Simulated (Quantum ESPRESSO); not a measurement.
# Calculated records

### SrW (Pm-3m): from the cell to the phonon bands

Symmetry: Pm-3m, No. 221, cubic system. Conventional cell: a = 3.563 Å, b = 3.563 Å, c = 3.563 Å, α = 90.00°, β = 90.00°, γ = 90.00°. Nearest to Sr lie 8 W at 3.09 Å. Nearest to W lie 8 Sr at 3.09 Å. Farther neighbours are not listed.

| Property | Result |
| --- | --- |
| method | DFT LDA, scalar-relativistic, plane waves, PseudoDojo norm-conserving pseudopotentials |
| program | Quantum ESPRESSO 7.5 |
| settings of one run | cutoff 70 Ry, 8×8×8 k-mesh, Methfessel-Paxton occupations, smearing width 0.02 Ry, response threshold 1.00e-18, 2×2×2 q-mesh |
| notes | The structure was built from a prototype and need not be the compound’s stable phase. The most unstable solved mode lies at q = (0, -0.5, -0.5), on the zone boundary, so the distortion that it points to doubles the cell. These are harmonic frequencies at zero temperature: anharmonic shifts and linewidths and thermal expansion are left out. Spin-orbit coupling is left out, which can matter for the heavy elements here. In a metal the frequencies hang on the k mesh and the smearing, most of all near Kohn anomalies. The q mesh stands for a supercell only 7.1 Å across, so branches between the solved wavevectors are rough. |
| space group after relaxation | Pm-3m |
| volume per atom | 22.6 Å³ |
| highest optical zone-centre mode (no LO-TO term) | 169.4 cm⁻¹ |
| q mesh | 2×2×2 |
| lowest mode on the q mesh (acoustic ones at the zone centre apart) | -123.8 cm⁻¹ |
| imaginary modes on the q mesh | yes |

SrW (Pm-3m) is unstable: a mode solved on the 2×2×2 mesh is imaginary, 124i cm⁻¹; its spectrum reaches 174 cm⁻¹. At the LDA level the optical modes of SrW (Pm-3m) at the zone centre lie at 169 cm⁻¹.

Measured cost of this study's runs, whether or not they are used above (LDA, SrW, 2 atoms), on shared hosts:

| program | run | k-mesh | cutoff | q-mesh | hardware | runs | wall time |
| --- | --- | --- | --- | --- | --- | --- | --- |
| Quantum ESPRESSO's pw.x | SCF | 4×4×4 | 70 Ry | – | 4 MPI ranks of Arm Neoverse V1 | 1 | 4.2 s |
| Quantum ESPRESSO's pw.x | cell relaxation | 8×8×8 | 84 Ry | – | 4 MPI ranks of Arm Neoverse V1 | 1 | 2.2 min |
| Quantum ESPRESSO's pw.x | SCF | 8×8×8 | 70 Ry | – | 4 MPI ranks of Arm Neoverse V1 | 1 | 9.3 s |
| Quantum ESPRESSO's ph.x | phonons by linear response | 8×8×8 | 70 Ry | 2×2×2 | 4 MPI ranks of Arm Neoverse V1 | 1 | 12 min |
| Quantum ESPRESSO's q2r.x | real-space force constants | 8×8×8 | 70 Ry | 2×2×2 | 1 thread of Arm Neoverse V1 | 1 | 0.46 s |
| Quantum ESPRESSO's matdyn.x | phonon dispersion | 8×8×8 | 70 Ry | 2×2×2 | 1 thread of Arm Neoverse V1 | 3 | 0.46 s each |
| Quantum ESPRESSO's matdyn.x | phonon density of states | 8×8×8 | 70 Ry | 2×2×2 | 1 thread of Arm Neoverse V1 | 1 | 5.8 s |
| Quantum ESPRESSO's dynmat.x | zone-centre modes, IR and Raman | 8×8×8 | 70 Ry | – | 1 thread of Arm Neoverse V1 | 2 | 0.45 s each |
| Quantum ESPRESSO's dynmat.x | zone-centre modes, IR and Raman (altered settings) | 8×8×8 | 70 Ry | – | 1 thread of Arm Neoverse V1 | 1 | 0.45 s |

Each time is that of one step. Some steps read the files of earlier runs, which need not all be listed here.

[Hosts, paths, dates, database ids (printed as entryN), source tags and the programs' standing remarks are cut or masked in the printed files.]
